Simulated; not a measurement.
Records of electronic-structure calculations. Some values are withheld and marked by numbers in brackets.

**The stack of 1T-ZrS2 under 1T-HfS2, upper layer turned by 180° under a gate**

The cell holds 6 atoms: 4 S, 1 Zr and 1 Hf. Cell: a = 3.579 Å, b = 3.579 Å, c = 47.965 Å, α = 90.0°, β = 90.0°, γ = 120.0°. Regions: layer 1: 1T-ZrS2, 3 atoms (2 S and 1 Zr); layer 2: 1T-HfS2, 3 atoms (2 S and 1 Hf). Vacuum lies along c.

```xyz
6
Lattice="3.5787 0.0000 0.0000 -1.7893 3.0992 0.0000 0.0000 0.0000 47.9649" Properties=species:S:1:pos:R:3
S     1.7893    1.0331   19.7000
Zr    0.0000    0.0000   21.1696
S     0.0000    2.0662   22.6365
S     1.7893    1.0331   25.3686
Hf    0.0000    2.0662   26.8154
S     0.0000    0.0000   28.2649
```

```
method                                         : plane-wave DFT, PBEsol-D3(BJ), built-in PAW (and 1 further level or step)
program                                        : unnamed code
settings of one run                            : cutoff 420 eV, 36×36×1 k-mesh, Fermi-Dirac occupations, smearing width 0.05 eV, 2 layers, stack of 1T-ZrS2 under 1T-HfS2, upper layer turned by 180°, gates one, above, added electrons 0, PAW set soft 2, distance from the layer to a gate 4 Å
cost                                           : 12 runs, 25 min in all on 4 threads of Intel Xeon 6975P-C (Granite Rapids), shared host (the runs of this entry)
notes                                          : The program’s warnings: xc potential rough in thin density. Spin-orbit coupling is left out, which matters for the bands of elements this heavy.
gap with uncharged gates                       : 0.845 eV
gate voltage at 15×10¹³ holes per cm²          : [1]
gate voltage at 15×10¹³ electrons per cm²      : +8.95 V
total capacitance near 11.5×10¹³ holes per cm² : 2.71 µF/cm²
```

Q: Give the missing entries.

[1] gate voltage at 15×10¹³ holes per cm² (1T-ZrS2 under 1T-HfS2, AA'): -9.36 V. Putting 15×10¹³ holes per cm² on the layer takes -9.36 V on the gate; how far the Fermi level moves against the bands is taken for single layers without spin and with an even electron count alone.

[Logs are printed without paths, hosts, clocks, repeated set-up lines and the standing remarks that a program may print on its own settings, such as how far it seeks lower states.]

[Hosts, paths, dates, database ids (printed as entryN), source tags and the programs' standing remarks are cut or masked in the printed files.]

[Maps of the electrostatic potential energy from the program leave out the sawtooth potential of an applied field or a dipole correction, so their vacuum need not be flat; planar profiles and work functions include it.]
